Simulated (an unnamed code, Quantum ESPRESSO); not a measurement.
# 1T-BiTeBr, 1 layer: the dipole at a withheld member of a series

**Set-up.** Quantum ESPRESSO 7.5, PBE, PseudoDojo fully relativistic norm-conserving. Cell and atoms are relaxed without a field with a D3(BJ) correction and then held. Sawtooth field with dipole correction, 17 Å of vacuum in the starting cell, Fermi-Dirac smearing of 0.002 Ry; bands along a path at each field. Spin-orbit coupling with fully relativistic files. The series steps the field along the normal.

| field along the normal | dipole (e Å) |
| --- | --- |
| 0 V/Å | 0.0809 |
| 0.1 V/Å | 0.1302 |
| 0.3 V/Å | 0.2284 |
| 0.4 V/Å | 0.2776 |

**Question.** What is the dipole at 0.2 V/Å?

**Worked estimate.** The rows at 0.1 V/Å and 0.3 V/Å give a slope of (0.2284 − (0.1302))/(0.3 − (0.1)) = 0.491, so a straight line gives 0.1793 e Å. A parabola through these and the row at 0 V/Å gives 0.1794 e Å.

**The withheld run.** 0.1793 e Å. The line misses by 0.0000 and the parabola by +0.0001 e Å. Both misses are under 5 % of the step from the nearer row.

**Limits.** Ions are held; semilocal gaps are too small; in strong fields empty levels can belong to the vacuum; one stacking. Members without a usable value, or on the other side of zero field or charge, are not listed.

Measured cost of this study's runs, whether or not they are used above (BiTeBr, 3 atoms), all on 4 MPI ranks of Arm Neoverse V1, shared host:

| program | run | level | k-mesh | cutoff | runs | wall time |
| --- | --- | --- | --- | --- | --- | --- |
| Quantum ESPRESSO's pw.x | SCF | PBE, spin-orbit | 6×6×1 | 68 Ry | 7 | 3.3 to 4.3 min each |
| Quantum ESPRESSO's pp.x | post-processing | PBE | – | – | 7 | 1.1 s each |
| Quantum ESPRESSO's pw.x | bands at fixed density | PBE, spin-orbit | – | 68 Ry | 7 | 2.9 to 3.3 min each |

Each time is that of one step. Some steps read the files of earlier runs, which need not all be listed here.
